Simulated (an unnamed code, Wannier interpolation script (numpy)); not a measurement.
# free-standing square Fe monolayer, spacing 2.394 A: anomalous Hall and Nernst conductivities from Wannier functions, part 3 of 3

Aim: the intrinsic anomalous Hall and Nernst conductivities of free-standing square Fe monolayer, spacing 2.394 A, and how far they are converged.

unnamed code; PBE, plane waves, spinors with spin–orbit coupling; Wannier interpolation.

So far. Step 4 (Interpolation on dense meshes): On the meshes from coarse to fine the spin Hall component z:xy at 300 K reads 0.868, 0.334 and 0.280 (hbar/e) e²/h. The last step changes it by about 19 %, so the sum is not converged. Step 4 (Interpolation on dense meshes): The magnetic point group allows no Hall current in the plane, so the Hall and Nernst sums vanish at every filling.

### 6. A changed input

Level of this step: Wannier interpolation of PBE plane-wave DFT on spinors with spin-orbit coupling, norm-conserving fully relativistic potentials; rigid bands, intrinsic parts; majority spin along the axis (Wannier interpolation script (numpy)).

One choice of the model is changed to see whether the results hang on it: a long subspace iteration.

Contents of berry.in:

```
seed = w
model = projections
fermi_energy = -0.85928
temperature = 300
threads = 4
electrons = 16
moments = 0.000 -0.000 2.576  -0.000 0.000 -2.576
meshes = 66 33 1  144 72 1
reduce_mesh = true
outer_window = -6.76 37.03
frozen_window = -6.76 2.14
spread_steps = 150
start = atomic
l_leaves_out = 3 4  # p shells of the metals
broadening = 0.2
subspace_iterations = 120
bands_file = bands.tsv
path = 0 0 0  0.5 0 0  0.5 0.5 0  0 0.5 0  0 0 0
check_window = 1.5
```

Run with:

```
$ python berry.py berry.in
```

The log of the run:

```text
Wannier interpolation of Berry-phase quantities

 bands 212, functions 36, k-points 18 (6 3 1), neighbours 6
 states in the outer window: 174 to 194; frozen: 22 to 26
 subspace: Omega_I = 27.9139 A^2 after 94 iterations; least singular value of the projections 7.36e-02; spread descent 150 steps; share on the trial orbitals 0.9557
 total spread 35.7875 A^2
   n      centre (A)                     spread (A^2)
   1    0.0942    0.1237    7.9100     1.3724
   2    0.0331   -0.0872    6.0651     1.2483
   3    0.0303    2.4170    6.0513     1.2386
   4   -0.0810    2.3494    7.9263     1.3716
   5    0.0946    0.1264    6.0912     1.3734
   6    0.0345   -0.1031    7.9259     1.2483
[...]
sums are averaged over 16 operations of the point group (8 with time reversal)
 Fermi level of the model for 16 electrons at 300 K: -0.8719 eV (-13 meV from the typed one)

 bands on the path within 1.5 eV of the Fermi level: miss against the run's own, r.m.s. 26.9 meV, largest 197 meV (1293 levels)
 model ready after 20 s

 anomalous Hall conductivity at the Fermi level (S/cm)
   mesh            T = 0: yz          zx          xy    |  T: yz          zx          xy       seconds   points summed
   66   33    1          0.0         0.0         0.0  |         0.0         0.0         0.0       1.3      2178
  144   72    1          0.0         0.0         0.0  |         0.0         0.0         0.0       1.8      3042
 mesh 66 33 1: spin Hall z:xy x:yz y:zx      58.0      -0.4       4.2; orbital    1201.9    -177.4     -30.6; Nernst   0.000   0.000   0.000
 mesh 144 72 1: spin Hall z:xy x:yz y:zx      59.5      -0.5     -14.1; orbital    1066.7    -177.5     -27.2; Nernst   0.000   0.000   0.000
 largest part removed by the averaging on the shifted mesh 66 33 1 (noise of model and mesh): ahc 28, shc 3, ohc 14

 at the Fermi level, T = 300 K: states below 16.000, density of states 3.548 /eV a cell
[...]
plasma energies xx yy zz (eV):    3.241    3.775    0.000
[...]
spin Hall conductivity ((hbar/e) S/cm); rows current, columns field
   x         0.0        0.0        0.0
             0.0        0.0       -0.5
             0.0        4.0        0.0
   y         0.0        0.0       -1.2
             0.0        0.0        0.0
           -14.1        0.0        0.0
   z         0.0       59.5        0.0
           -39.5        0.0        0.0
             0.0        0.0        0.0
 orbital (atom-centred) Hall conductivity ((hbar/e) S/cm); rows current, columns field
   x         0.0        0.0        0.0
             0.0        0.0     -177.5
             0.0      238.8        0.0
   y         0.0        0.0      220.2
             0.0        0.0        0.0
           -27.2        0.0        0.0
   z         0.0     1066.7        0.0
          -325.6        0.0        0.0
             0.0        0.0        0.0
[...]
done after 23 s
```

Wall time 24 s (4 threads of Intel Xeon Platinum 8559C (Emerald Rapids), shared host); peak memory 0.41 GiB; 33 s of CPU time.

Numbers from this step:

```
gauge-invariant spread                             : 27.91 Å²
miss along the path near the Fermi energy, r.m.s.  : 0.02689 eV
miss along the path near the Fermi energy, largest : 0.1965 eV
total spread                                       : 35.79 Å²
```

On the same mesh the spin Hall value goes from 0.334 to 0.215 (hbar/e) e²/h, a change of 36 %, on a mesh that isn't converged, so noise and choice aren't told apart.

### 7. Another try

The frozen window is ended under the Fermi energy on purpose, to show what it protects.

berry.in: that of step 6 with these lines changed.

```diff
@@ -10,3 +10,3 @@
 outer_window = -6.76 37.03
-frozen_window = -6.76 2.14
+subspace_iterations = 15
 spread_steps = 150
@@ -15,3 +15,3 @@
 broadening = 0.2
-subspace_iterations = 120
+frozen_window = -6.76 -1.36
 bands_file = bands.tsv
```

Run with:

```
$ python berry.py berry.in
```

The log of the run:

```text
Wannier interpolation of Berry-phase quantities

 bands 212, functions 36, k-points 18 (6 3 1), neighbours 6
 states in the outer window: 174 to 194; frozen: 12 to 18
 subspace: Omega_I = 24.7131 A^2 after 15 iterations; least singular value of the projections 7.36e-02; spread descent 43 steps; share on the trial orbitals 0.9446
 total spread 39.9883 A^2
   n      centre (A)                     spread (A^2)
   1    0.0000    0.0000    7.0004     1.6119
   2    0.0000    0.0000    6.9995     1.6403
   3    0.0000    2.3940    6.9999     1.6403
   4    0.0000    2.3940    6.9997     1.6119
   5    0.0000    0.0000    6.9995     1.8641
   6    0.0000    0.0000    7.0006     1.8757
[...]
sums are averaged over 16 operations of the point group (8 with time reversal)
 Fermi level of the model for 16 electrons at 300 K: -0.7851 eV (+74 meV from the typed one)

 bands on the path within 1.5 eV of the Fermi level: miss against the run's own, r.m.s. 106.7 meV, largest 551 meV (1274 levels)
 model ready after 5 s

 anomalous Hall conductivity at the Fermi level (S/cm)
   mesh            T = 0: yz          zx          xy    |  T: yz          zx          xy       seconds   points summed
   66   33    1          0.0         0.0         0.0  |         0.0         0.0         0.0       1.3      2178
  144   72    1          0.0         0.0         0.0  |         0.0         0.0         0.0       1.7      3042
 mesh 66 33 1: spin Hall z:xy x:yz y:zx     319.2       0.8      25.4; orbital    1276.4    -128.7     -23.4; Nernst   0.000   0.000   0.000
 mesh 144 72 1: spin Hall z:xy x:yz y:zx     127.1       0.9      32.3; orbital     880.7    -128.6     -17.2; Nernst   0.000   0.000   0.000
 largest part removed by the averaging on the shifted mesh 66 33 1 (noise of model and mesh): ahc 0, shc 0, ohc 28

 at the Fermi level, T = 300 K: states below 15.999, density of states 2.974 /eV a cell
[...]
plasma energies xx yy zz (eV):    3.365    4.226    0.000
[...]
spin Hall conductivity ((hbar/e) S/cm); rows current, columns field
   x         0.0        0.0        0.0
             0.0        0.0        0.9
             0.0      -11.8        0.0
   y         0.0        0.0       -1.8
             0.0        0.0        0.0
            32.3        0.0        0.0
   z         0.0      127.1        0.0
          -103.6        0.0        0.0
             0.0        0.0        0.0
 orbital (atom-centred) Hall conductivity ((hbar/e) S/cm); rows current, columns field
   x         0.0        0.0        0.0
             0.0        0.0     -128.6
             0.0       31.4        0.0
   y         0.0        0.0      159.6
             0.0        0.0        0.0
           -17.2        0.0        0.0
   z         0.0      880.7        0.0
          -360.8        0.0        0.0
             0.0        0.0        0.0
[...]
done after 8 s
```

Wall time 8.8 s (4 threads); peak memory 0.41 GiB.

Numbers from this step:

```yaml
gauge_invariant_spread: 24.71 Å²
miss_along_the_path_near_the_fermi_energy_r_m_s: 0.1067 eV
miss_along_the_path_near_the_fermi_energy_largest: 0.5506 eV
total_spread: 39.99 Å²
```

The miss along the path goes from 27 to 107 meV r.m.s. This model isn't held to the run's states at the Fermi energy, so its sums don't count.

### 8. Outcome

* state: antiferromagnetic
* anomalous Hall conductivity at 300 K, σ_xy: 0 e²/h
* spin Hall conductivity z:xy (spin:current,field) at 300 K: 0.28 (hbar/e) e²/h
* Wannier functions: 36, miss along the path 27 meV r.m.s. near the Fermi energy

In words: No anomalous Hall current flows in this state. The spin Hall conductivity z:xy is 0.28 (hbar/e) e²/h. In doubt: the spin Hall value (not converged in the mesh). The magnetic point group allows no Hall current in the plane, so the Hall and Nernst sums vanish at every filling. In the results only the spin Hall component with the spin along the moments is given; where spin–orbit splittings are small, it also hangs on the damping of close pairs (0.02 eV here). Only the intrinsic part is computed; wherever there are carriers, scattering adds side-jump and skew parts of either sign. The typed magnetic state was kept; it was not shown to be the lowest, and a real sample may order otherwise. The atoms were not relaxed.

[Logs and program files are shortened in this print: banners, set-up blocks, solver, clock and traceback lines can be left out without a mark of their own.]

[Logs are printed without paths, hosts, clocks, repeated set-up lines and the standing remarks that a program may print on its own settings, such as how far it seeks lower states.]

[Hosts, paths, dates, database ids (printed as entryN), source tags and the programs' standing remarks are cut or masked in the printed files.]

[Where a cell is said to come from a database of computed structures, the database is the Materials Project.]

[Lattice constants of own cells that a recipe calls measured were typed without a cited source.]
